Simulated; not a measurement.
# A ladder of settings on twisted 2H-MoSe2/1T-TaS2 bilayer, 87.80° (78 atoms)

Aim: see how far forces and energy of twisted 2H-MoSe2/1T-TaS2 bilayer, 87.80° (78 atoms) move when the settings change, and what each change costs. A setting counts as converged where the r.m.s. difference of forces stays under 1 % of the r.m.s. force.

Main program and level: unnamed code; Kohn-Sham DFT, PBE+D4, PAW (set soft_2, large core), plane waves.

## (1) The starting structure

The cell holds 78 atoms: 13 Mo, 26 Se, 13 Ta and 26 S. Cell: a = 11.989 Å, b = 11.989 Å, c = 21.570 Å, α = 90.0°, β = 90.0°, γ = 120.0°. It derives from MoSe2 and TaS2. 2H-MoSe2 (a = 3.29 Å) under 1T-TaS2 (a = 3.36 Å), bilayer, commensurate cell of 13 unit cells a layer, twist 87.80 deg, both strained to the mean lattice constant; facing planes 3.17 Å apart; 12 Å of vacuum; layers as built, displaced by a Gaussian of 0.01 Å. Regions: layer 1, 39 atoms (13 Mo and 26 Se); layer 2, 39 atoms (13 Ta and 26 S). Vacuum lies along c.

What the set-up can't give: The electron count is odd and the run has no spin polarisation, so levels at the top are partly filled by construction. Only the Γ point is sampled in the main run, in a cell whose shortest periodic width is 10 Å. No spin–orbit coupling is included, so levels derived from the heavy atoms are approximate.

## (2) Plane-wave single point

The first run fixes the reference, at a cutoff of 420 eV.

input.yaml

```yaml
crystal:
  lattice:
    - [11.9885, 0.0, 0.0]
    - [-5.99425, 10.38235, 0.0]
    - [0.0, 0.0, 21.57]
  atoms:
    - { symbol: Mo, position: [0.12867, 0.18067, 0.35581] }
    - { symbol: Se, position: [0.18052, 0.05255, 0.43316] }
    - { symbol: Se, position: [0.18098, 0.0531, 0.27818] }
    - { symbol: Mo, position: [0.20299, 0.48577, 0.35623] }
    - { symbol: Se, position: [0.25799, 0.3596, 0.43256] }
    - { symbol: Se, position: [0.25522, 0.36002, 0.27791] }
    - { symbol: Mo, position: [0.2831, 0.79381, 0.35579] }
    - { symbol: Se, position: [0.33358, 0.66684, 0.43304] }
    - { symbol: Se, position: [0.33385, 0.6671, 0.27783] }
    - { symbol: Mo, position: [0.36133, 0.10349, 0.35559] }
    - { symbol: Se, position: [0.41001, 0.97254, 0.43275] }
    - { symbol: Se, position: [0.41154, 0.9742, 0.27901] }
    - { symbol: Mo, position: [0.43553, 0.41113, 0.35617] }
    - { symbol: Se, position: [0.48609, 0.28228, 0.4334] }
    - { symbol: Se, position: [0.48793, 0.28354, 0.27769] }
    - { symbol: Mo, position: [0.51268, 0.71875, 0.35583] }
    - { symbol: Se, position: [0.56374, 0.58994, 0.43262] }
    - { symbol: Se, position: [0.56532, 0.5911, 0.27874] }
    - { symbol: Mo, position: [0.58873, 0.02495, 0.35536] }
    - { symbol: Se, position: [0.6406, 0.89627, 0.43343] }
    - { symbol: Se, position: [0.64256, 0.89847, 0.27855] }
    - { symbol: Mo, position: [0.66737, 0.33365, 0.35615] }
    - { symbol: Se, position: [0.71781, 0.20432, 0.43326] }
    - { symbol: Se, position: [0.71842, 0.20422, 0.2781] }
    - { symbol: Mo, position: [0.74524, 0.64229, 0.35595] }
    - { symbol: Se, position: [0.79539, 0.51299, 0.43224] }
    - { symbol: Se, position: [0.79392, 0.51273, 0.27819] }
    - { symbol: Mo, position: [0.81995, 0.9483, 0.35572] }
    - { symbol: Se, position: [0.87266, 0.82067, 0.43232] }
    - { symbol: Se, position: [0.87162, 0.81985, 0.27868] }
    - { symbol: Mo, position: [0.89624, 0.25703, 0.35553] }
    - { symbol: Se, position: [0.94704, 0.12636, 0.43309] }
    - { symbol: Se, position: [0.94888, 0.12837, 0.2782] }
    - { symbol: Mo, position: [0.97438, 0.56331, 0.35505] }
    - { symbol: Se, position: [0.02588, 0.43664, 0.43259] }
    - { symbol: Se, position: [0.025, 0.43604, 0.27862] }
    - { symbol: Mo, position: [0.05199, 0.87229, 0.35582] }
    - { symbol: Se, position: [0.10278, 0.74464, 0.43305] }
    - { symbol: Se, position: [0.10099, 0.74349, 0.27737] }
    - { symbol: Ta, position: [0.0768, 0.7698, 0.6508] }
    - { symbol: S, position: [0.25664, 0.89681, 0.72196] }
    - { symbol: S, position: [0.20432, 0.71874, 0.57977] }
    - { symbol: Ta, position: [0.15433, 0.53883, 0.65137] }
    - { symbol: S, position: [0.33193, 0.6657, 0.72175] }
    - { symbol: S, position: [0.28229, 0.4883, 0.57987] }
    - { symbol: Ta, position: [0.38326, 0.84495, 0.65069] }
    - { symbol: S, position: [0.56425, 0.97368, 0.7219] }
    - { symbol: S, position: [0.51254, 0.79596, 0.5802] }
    - { symbol: Ta, position: [0.99852, 0.99927, 0.65148] }
    - { symbol: S, position: [0.17811, 0.12729, 0.72249] }
    - { symbol: S, position: [0.1273, 0.94753, 0.57947] }
    - { symbol: Ta, position: [0.23187, 0.30844, 0.65135] }
    - { symbol: S, position: [0.40894, 0.43577, 0.72249] }
    - { symbol: S, position: [0.35974, 0.2564, 0.5795] }
    - { symbol: Ta, position: [0.46161, 0.61494, 0.65041] }
    - { symbol: S, position: [0.64158, 0.74265, 0.72172] }
    - { symbol: S, position: [0.58886, 0.5635, 0.5801] }
    - { symbol: Ta, position: [0.69171, 0.92105, 0.65035] }
    - { symbol: S, position: [0.87131, 0.05092, 0.72097] }
    - { symbol: S, position: [0.81853, 0.87289, 0.58023] }
    - { symbol: Ta, position: [0.30932, 0.07735, 0.65104] }
    - { symbol: S, position: [0.48626, 0.20437, 0.7219] }
    - { symbol: S, position: [0.43497, 0.02515, 0.57955] }
    - { symbol: Ta, position: [0.53773, 0.38437, 0.65043] }
    - { symbol: S, position: [0.71787, 0.51188, 0.72203] }
    - { symbol: S, position: [0.66774, 0.33327, 0.57985] }
    - { symbol: Ta, position: [0.77134, 0.69279, 0.65047] }
    - { symbol: S, position: [0.94863, 0.82021, 0.72117] }
    - { symbol: S, position: [0.89708, 0.64156, 0.57927] }
    - { symbol: Ta, position: [0.61435, 0.15275, 0.6505] }
    - { symbol: S, position: [0.79467, 0.28181, 0.7219] }
    - { symbol: S, position: [0.7443, 0.10316, 0.58019] }
    - { symbol: Ta, position: [0.84625, 0.46095, 0.65088] }
    - { symbol: S, position: [0.02901, 0.59066, 0.72192] }
    - { symbol: S, position: [0.97324, 0.41013, 0.57944] }
    - { symbol: Ta, position: [0.9235, 0.23161, 0.65083] }
    - { symbol: S, position: [0.10313, 0.35807, 0.72153] }
    - { symbol: S, position: [0.05091, 0.17887, 0.58007] }
kpoints:
  mp_grid: { grid: [1, 1, 1] }
hamiltonian:
  xc: pbe
  dispersion: d4
  pseudopotentials: { kind: paw, core: large }
scf:
  occupations: { method: fermi_dirac, width: 0.05 }
output:
  forces: true
  populations: intrinsic
  dos:
    method: { smearing: { sigma: 0.15 } }
    de: 0.1
    projected:
      site_lists:
        Mo: [Mo]
        S: [S]
        Se: [Se]
        Ta: [Ta]
        layer_1: [0, 1, 2, 3, 4, 5, 6, 7, 8, 9, 10, 11, 12, 13, 14, 15, 16, 17, 18, 19, 20, 21, 22, 23, 24, 25, 26, 27, 28, 29, 30, 31, 32, 33, 34, 35, 36, 37, 38]
        layer_2: [39, 40, 41, 42, 43, 44, 45, 46, 47, 48, 49, 50, 51, 52, 53, 54, 55, 56, 57, 58, 59, 60, 61, 62, 63, 64, 65, 66, 67, 68, 69, 70, 71, 72, 73, 74, 75, 76, 77]
  eigenvalues: true
  write_density: true
  write_potential: true
  volumetric_format: npy
  elf: true
```

On the command line:

```
$ dft run input.yaml --threads 4 --pin off --max-ram 8192MiB --backend cpu --events-out ev --progress --plain --runs-dir out
```

Numbers of over 12 decimals in the logs are rounded to 6 here.

Log:

```text
Engine: dft, aarch64-unknown-linux-gnu
Pseudopotentials: kind: paw
Pseudopotential: Mo, paw, valence charge 14, recommended cutoff 420 eV (normal), Mo.paw
Pseudopotential: Se, paw, valence charge 6, recommended cutoff 420 eV (normal), Se.paw#standard-large-core
Pseudopotential: Ta, paw, valence charge 13, recommended cutoff 420 eV (normal), Ta.paw
Pseudopotential: S, paw, valence charge 6, recommended cutoff 420 eV (normal), S.paw
[... 5 lines on functional and potentials left out ...]
Crystal: 78 atoms, lattice volume = 2684.792 Å³
Basis set: ecut = 420 eV, 52255 PW (Γ), exchange–correlation on 162×162×300 points (8 copies of the dense FFT grid, shifted against one another)
Bands: 410, of which v1, the nominal top of the filled ones, is band 332 counted from 1 (331 counted from 0)
Symmetry: 1 space group operations
Space group: P1 (ITA 1), of the structure as read, at distance tolerance 1.4e-4 Å
k-points: 1
[... 9 lines on functional and potentials left out ...]
Initial density: superposition of atomic densities (neutral atoms: chi_scale 0, normalization atom)
Initial wavefunctions: pseudopotential atomic-orbital guess
Functional: x = pbe(κ = 0.804, μ = 0.219515), c = pbe(β = 0.066725)
SCF iter   1: F=—  HF=-284146.289225 eV  |F-HF|=—  |Δ(HF+E_count)|=         —  Δρ=4.86e-2  dr2=1.26e2  ethr=3.10e-3  ⟨swp⟩=8.0  Hψ=1984  notcnv=0
preconditioner: auto → LDOS  [metal: Δε(μ)=0.027 eV  Ē_g=8.211 eV  σ=0.050 eV  W_gap=0.13  n_scr=440 (ndim 8)  ℏωp=15.3 eV  f_vac=0.396  D(μ)=73.43/eV (n_scr^D=512)  β→1.0]
SCF iter   2: F=—  HF=-284134.433560 eV  |F-HF|=—  |Δ(HF+E_count)|=    1.19e1  Δρ=3.58e-2  dr2=4.97e1  ethr=3.10e-3  ⟨swp⟩=4.0  Hψ=985  notcnv=0  defer=52
SCF iter   3: F=—  HF=-284127.946692 eV  |F-HF|=—  |Δ(HF+E_count)|=    6.49e0  Δρ=1.58e-2  dr2=2.24e1  ethr=3.10e-3  ⟨swp⟩=4.0  Hψ=957  notcnv=0  defer=46
SCF iter   4: F=—  HF=-284128.994121 eV  |F-HF|=—  |Δ(HF+E_count)|=    1.05e0  Δρ=1.39e-2  dr2=3.62e1  ethr=3.10e-3  ⟨swp⟩=4.0  Hψ=1076  notcnv=0  defer=46
SCF iter   5: F=—  HF=-284125.712006 eV  |F-HF|=—  |Δ(HF+E_count)|=    3.28e0  Δρ=6.30e-3  dr2=5.76e0  ethr=3.10e-3  ⟨swp⟩=3.0  Hψ=994  notcnv=0  defer=52
SCF iter   6: F=—  HF=-284125.354963 eV  |F-HF|=—  |Δ(HF+E_count)|=   3.57e-1  Δρ=6.41e-3  dr2=4.14e0  ethr=8.69e-4  ⟨swp⟩=4.0  Hψ=695  notcnv=0  defer=52
SCF iter   7: F=—  HF=-284125.003212 eV  |F-HF|=—  |Δ(HF+E_count)|=   3.52e-1  Δρ=1.91e-3  dr2=3.52e-1  ethr=6.24e-4  ⟨swp⟩=3.0  Hψ=501  notcnv=0  defer=52
SCF iter   8: F=—  HF=-284124.987216 eV  |F-HF|=—  |Δ(HF+E_count)|=   1.60e-2  Δρ=1.12e-3  dr2=6.50e-2  ethr=5.31e-5  ⟨swp⟩=3.0  Hψ=576  notcnv=0  defer=52
SCF iter   9: F=—  HF=-284124.992198 eV  |F-HF|=—  |Δ(HF+E_count)|=   4.98e-3  Δρ=1.39e-3  dr2=1.67e-1  ethr=9.81e-6  ⟨swp⟩=3.0  Hψ=775  notcnv=0  defer=52  recentre
SCF iter  10: F=—  HF=-284124.979446 eV  |F-HF|=—  |Δ(HF+E_count)|=   1.28e-2  Δρ=5.62e-4  dr2=1.63e-2  ethr=9.81e-6  ⟨swp⟩=2.0  Hψ=520  notcnv=0  defer=52
[...]
SCF iter  14: F=—  HF=-284124.978330 eV  |F-HF|=—  |Δ(HF+E_count)|=   1.18e-4  Δρ=6.66e-5  dr2=4.11e-4  ethr=7.34e-8  ⟨swp⟩=2.0  Hψ=532  notcnv=0  defer=52
SCF iter  15: F=—  HF=-284124.978310 eV  |F-HF|=—  |Δ(HF+E_count)|=   2.00e-5  Δρ=3.87e-5  dr2=8.94e-5  ethr=6.20e-8  ⟨swp⟩=3.0  Hψ=551  notcnv=0  defer=52
SCF iter  16: F=—  HF=-284124.980432 eV  |F-HF|=—  |Δ(HF+E_count)|=   2.12e-3  Δρ=2.47e-5  dr2=4.53e-5  ethr=1.35e-8  ⟨swp⟩=2.0  Hψ=610  notcnv=0  defer=52
SCF iter  17: F=—  HF=-284124.980434 eV  |F-HF|=—  |Δ(HF+E_count)|=   2.00e-6  Δρ=1.82e-5  dr2=2.88e-5  ethr=6.83e-9  ⟨swp⟩=2.0  Hψ=504  notcnv=0  defer=52
SCF iter  18: F=—  HF=-284124.980433 eV  |F-HF|=—  |Δ(HF+E_count)|=   8.20e-7  Δρ=7.99e-6  dr2=3.80e-6  ethr=4.34e-9  ⟨swp⟩=2.0  Hψ=510  notcnv=0  defer=52
SCF iter  19: F=—  HF=-284124.980434 eV  |F-HF|=—  |Δ(HF+E_count)|=   3.55e-7  Δρ=4.22e-6  dr2=1.20e-6  ethr=5.74e-10  ⟨swp⟩=3.0  Hψ=553  notcnv=0  defer=52
SCF iter  20: F=—  HF=-284124.980434 eV  |F-HF|=—  |Δ(HF+E_count)|=  2.33e-10  Δρ=2.87e-6  dr2=5.70e-7  ethr=1.82e-10  ⟨swp⟩=2.0  Hψ=443  notcnv=0  defer=52
SCF iter  21: F=—  HF=-284124.980434 eV  |F-HF|=—  |Δ(HF+E_count)|=   5.05e-8  Δρ=1.98e-6  dr2=3.95e-7  ethr=8.60e-11  ⟨swp⟩=2.0  Hψ=463  notcnv=0  defer=52
SCF iter  22: F=—  HF=-284124.980434 eV  |F-HF|=—  |Δ(HF+E_count)|=   2.44e-9  Δρ=1.44e-6  dr2=2.08e-7  ethr=5.96e-11  ⟨swp⟩=2.0  Hψ=457  notcnv=0  defer=52
SCF iter  23: F=-284124.980434 eV  HF=-284124.980434 eV  |F-HF|=6.16e-8  |Δ(HF+E_count)|=   5.24e-9  Δρ=7.29e-7  dr2=6.80e-8  ethr=1.51e-11  ⟨swp⟩=20.0  Hψ=4211  notcnv=0
SCF 1 converged in 23 iterations: F = -284124.980434 eV  dr2 = 6.80e-8
  greatest PAW one-centre occupation: 0.999 electrons in one spin orbital (limit 2), on the Ta atom at site 45 (counted from 0), in its partial waves of l = 0
WARN: The output density's exchange-correlation potential varies sharply where the density is thin. Do not read a vacuum level from v_tot or v_xc, or from such a field of the output density. On a cell that repeats whose density bears no net charge and no dipole along the vacuum's axis use v_es (v_loc + v_h of the components); [...]
SCF converged after 23 iterations
Free energy (F): -284124.980434 eV
Harris-Foulkes:  -284124.980434 eV  (|F-HF|=6.16e-8)
Internal energy: -284124.645750 eV  (E = F + TS)
E sigma→0 (E₀):  -284124.813092 eV
Entropy (-TS):   -0.334684 eV (-4.291 meV/atom)
Fermi energy:    3.849832 eV
--- Per-component energies (eV) ---
  E_band       = -8867.898019
  E_kinetic    = 15921.412578
  E_local      = -280151.928001  (includes V_loc(G=0)·N_el)
  E_nonlocal   = 4180.904027
  E_hartree    = 132462.965535
  E_xc         = -12715.428726
  E_vxc        = -10045.595930  (∫ρ·V_xc dr)
  E_paw        = -223704.387873  (= ΣΔE_a)
  E_vpaw       = -3698.663607  (= ΣTr[D̂ρ^β])
  E_aug_tail   = 0.002684  (compensation charges beyond the density's cutoff)
  E_ewald      = 79908.640638
  E_disp       = -26.826612  (pairwise vdW)
  E_smearing   = -0.334684  (= −TS)
  E_closure    = 0.000000  (closes the sum)
  Σ components = -284124.980434   (vs F -284124.980434, Δ=0.00e0)
--- Forces (eV/Å), atoms counted from 1 ---
  atom   1  Mo    -0.28152324     0.08729760    -0.06192392
  atom   2  Se     0.04131261     0.01555814    -0.22909996
  atom   3  Se     0.01784355    -0.08639553     0.22591216
  atom   4  Mo     0.02056156     0.57054056    -0.31727974
  atom   5  Se    -0.25244060    -0.07857966     0.17749126
  atom   6  Se     0.10973643    -0.01461422     0.24312248
  atom   7  Mo    -0.35858926    -0.22584956    -0.20391913
  atom   8  Se    -0.00846822    -0.13467201     0.00224797
  atom   9  Se    -0.01981100    -0.18821985     0.28979456
  atom  10  Mo     0.03645065    -0.23937338     0.07461619
  atom  11  Se    -0.01312325     0.05701851    -0.18244518
  atom  12  Se    -0.13165634    -0.06832037    -0.15294125
  atom  13  Mo    -0.01442412     0.13013260    -0.42152242
  atom  14  Se     0.26012439     0.06335583    -0.13933053
[...]
atom  77  S     -0.14394992     0.01186203     0.45494688
  atom  78  S      0.10966160     0.06841541    -0.14398616
  max |Σ_I F_I| component: 1.23e-4 eV/Å
--- Band table (eV) ---
  k-point 0: bands = ["-64.8059", "-64.7975", "-64.7922", "-64.7884", [... 394 levels ...], "6.8043", "6.8152", "6.8210", "6.8230", "6.8255", "6.8289", "7.1357", "7.1489", "7.1599", "7.1736", "7.1896", "7.2006"]
--- intrinsic populations: 78 sites ---
  site symbol       q [e]
     0     Mo     13.7540
     1     Se      6.1155
     2     Se      6.1262
[...]
77      S      6.2698
  spilling = -0.000000 (of n_electrons = 663.000000)
```

Elapsed: 1.8 min, on 4 threads of Arm Neoverse V2, shared host; peak memory 3.4 GiB.

The program notes that potentials were chosen by core size and the exchange-correlation potential is rough where the density is thin.

The run gave:

```
free energy                             : -284124.9804 eV
free energy per atom                    : -3642.6280 eV/atom
SCF cycles                              : 23
r.m.s. force component                  : 0.1919 eV/Å
longest force                           : 0.6532 eV/Å
Fermi energy                            : 3.85 eV
levels partly filled by over 2 per cent : 12
```

The r.m.s. force component of 0.19 eV/Å sets the scale for the differences below.

## (3) Cutoff 500 eV

A higher cutoff tests whether the basis of the reference is converged. It goes from 420 to 500 eV.

input.yaml, as its differences from that of step 2:

```diff
@@ -17,5 +17,5 @@
   forces: true
-  populations: intrinsic
+  populations: true
   dos:
-    method: { smearing: { sigma: 0.15 } }
+    method: { smearing: { sigma: 0.08 } }
     de: 0.1
@@ -30,5 +30,3 @@
   eigenvalues: true
-  write_density: true
-  write_potential: true
-  volumetric_format: npy
-  elf: true
+basis:
+  ecutwfc: "500 eV"
```

Log:

```text
[...]
Crystal: 78 atoms, lattice volume = 2684.792 Å³
Basis set: ecut = 500 eV, 68059 PW (Γ), exchange–correlation on 180×180×320 points (8 copies of the dense FFT grid, shifted against one another)
Bands: 410, of which v1, the nominal top of the filled ones, is band 332 counted from 1 (331 counted from 0)
Symmetry: 1 space group operations
[...]
k-points: 1
[...]
SCF iter   1: F=—  HF=-284146.356006 eV  |F-HF|=—  |Δ(HF+E_count)|=         —  Δρ=4.87e-2  dr2=1.26e2  ethr=3.10e-3  ⟨swp⟩=8.0  Hψ=2102  notcnv=0
[...]
SCF iter  22: F=—  HF=-284125.017852 eV  |F-HF|=—  |Δ(HF+E_count)|=   2.56e-9  Δρ=1.07e-6  dr2=1.23e-7  ethr=4.24e-11  ⟨swp⟩=2.0  Hψ=504  notcnv=0  defer=52
SCF iter  23: F=-284125.017852 eV  HF=-284125.017852 eV  |F-HF|=3.77e-8  |Δ(HF+E_count)|=   5.36e-9  Δρ=7.37e-7  dr2=4.59e-8  ethr=1.51e-11  ⟨swp⟩=15.0  Hψ=2241  notcnv=0
SCF 1 converged in 23 iterations: F = -284125.017852 eV  dr2 = 4.59e-8
[...]
SCF converged after 23 iterations
Free energy (F): -284125.017852 eV
[...]
Internal energy: -284124.683158 eV  (E = F + TS)
E sigma→0 (E₀):  -284124.850505 eV
Entropy (-TS):   -0.334694 eV (-4.291 meV/atom)
Fermi energy:    3.849829 eV
[...]
Σ components = -284125.017852   (vs F -284125.017852, Δ=0.00e0)
--- Forces (eV/Å), atoms counted from 1 ---
  atom   1  Mo    -0.28152837     0.08733553    -0.06191282
  atom   2  Se     0.04130814     0.01554664    -0.22974967
  atom   3  Se     0.01783849    -0.08639067     0.22655096
  atom   4  Mo     0.02051272     0.57046618    -0.31725069
[...]
atom  78  S      0.10963980     0.06841003    -0.14363722
  max |Σ_I F_I| component: 1.36e-4 eV/Å
--- Band table (eV) ---
[...]
--- Löwdin populations: 78 sites ---
  site symbol       q [e]
     0     Mo     13.6787
     1     Se      6.0623
     2     Se      6.0713
[...]
77      S      6.2067
  spilling = 0.007558 (of n_electrons = 663.000000)
```

Wall time 1.8 min (4 threads); peak memory 4.2 GiB.

Forces differ from the reference by 0.25 meV/Å r.m.s., 0.13 % of their size, well within a tolerance of 1 %; the energy by -0.48 meV/atom.

## (4) K-mesh 2×2×1

Large cells are often run on few k-points; this run checks whether the reference had enough.

input.yaml, as its differences from that of step 3:

```diff
@@ -8,3 +8,3 @@
 kpoints:
-  mp_grid: { grid: [1, 1, 1] }
+  mp_grid: { grid: [2, 2, 1] }
 hamiltonian:
@@ -19,3 +19,3 @@
   dos:
-    method: { smearing: { sigma: 0.08 } }
+    method: { smearing: { sigma: 0.15 } }
     de: 0.1
@@ -30,3 +30 @@
   eigenvalues: true
-basis:
-  ecutwfc: "500 eV"
```

Log:

```text
[...]
Crystal: 78 atoms, lattice volume = 2684.792 Å³
Basis set: ecut = 420 eV, 52255 PW (Γ), exchange–correlation on 162×162×300 points (8 copies of the dense FFT grid, shifted against one another)
Bands: 410, of which v1, the nominal top of the filled ones, is band 332 counted from 1 (331 counted from 0)
Symmetry: 1 space group operations
[...]
k-points: 4
[...]
SCF iter   1: F=—  HF=-284148.720138 eV  |F-HF|=—  |Δ(HF+E_count)|=         —  Δρ=4.88e-2  dr2=1.22e2  ethr=3.10e-3  ⟨swp⟩=8.0  Hψ=7941  notcnv=0  defer=11
[...]
SCF iter  19: F=—  HF=-284127.385835 eV  |F-HF|=—  |Δ(HF+E_count)|=   2.47e-8  Δρ=1.59e-6  dr2=1.06e-7  ethr=9.35e-11  ⟨swp⟩=2.2  Hψ=2209  notcnv=0  defer=160
SCF iter  20: F=-284127.385835 eV  HF=-284127.385835 eV  |F-HF|=4.62e-8  |Δ(HF+E_count)|=   1.78e-8  Δρ=9.05e-7  dr2=5.95e-8  ethr=1.51e-11  ⟨swp⟩=16.0  Hψ=9178  notcnv=0
SCF 1 converged in 20 iterations: F = -284127.385835 eV  dr2 = 5.95e-8
[...]
SCF converged after 20 iterations
the last check of whether an eigenvalue changes by more than its tolerance under the output density was not made (no_room)
Free energy (F): -284127.385835 eV
[...]
Internal energy: -284127.166242 eV  (E = F + TS)
E sigma→0 (E₀):  -284127.276039 eV
Entropy (-TS):   -0.219593 eV (-2.815 meV/atom)
Fermi energy:    3.873647 eV
[...]
Σ components = -284127.385835   (vs F -284127.385835, Δ=0.00e0)
--- Forces (eV/Å), atoms counted from 1 ---
  atom   1  Mo    -0.28203209     0.08809678    -0.05766974
  atom   2  Se     0.03274956     0.01141382    -0.23097137
  atom   3  Se     0.01529125    -0.09027472     0.21744147
  atom   4  Mo     0.03306039     0.56570887    -0.31222363
[...]
atom  78  S      0.12721719     0.07854907    -0.15585911
  max |Σ_I F_I| component: 4.19e-5 eV/Å
--- Band table (eV) ---
[...]
--- Löwdin populations: 78 sites ---
  site symbol       q [e]
     0     Mo     13.6707
     1     Se      6.0656
     2     Se      6.0743
[...]
77      S      6.2030
  spilling = 0.007544 (of n_electrons = 663.000000)
```

The job ended after 7.5 min (4 threads; peak memory 6.7 GiB; 28 min of CPU time).

The program notes that it cut back its work space to fit the memory limit.

Forces differ from the reference by 36 meV/Å r.m.s., 19 % of their size, far over a tolerance of 1 %; the energy by -31 meV/atom. It took 7.5 min and 20 cycles; the reference's time can't be set against it, since the two runs asked for unlike analyses. This is the tighter run, so the reference isn't converged in this setting (nor is this run shown to be).

(Continued in part 2 of 3.)

[Logs are printed without paths, hosts, clocks, repeated set-up lines and the standing remarks that a program may print on its own settings, such as how far it seeks lower states.]

[Hosts, paths, dates, database ids (printed as entryN), source tags and the programs' standing remarks are cut or masked in the printed files.]
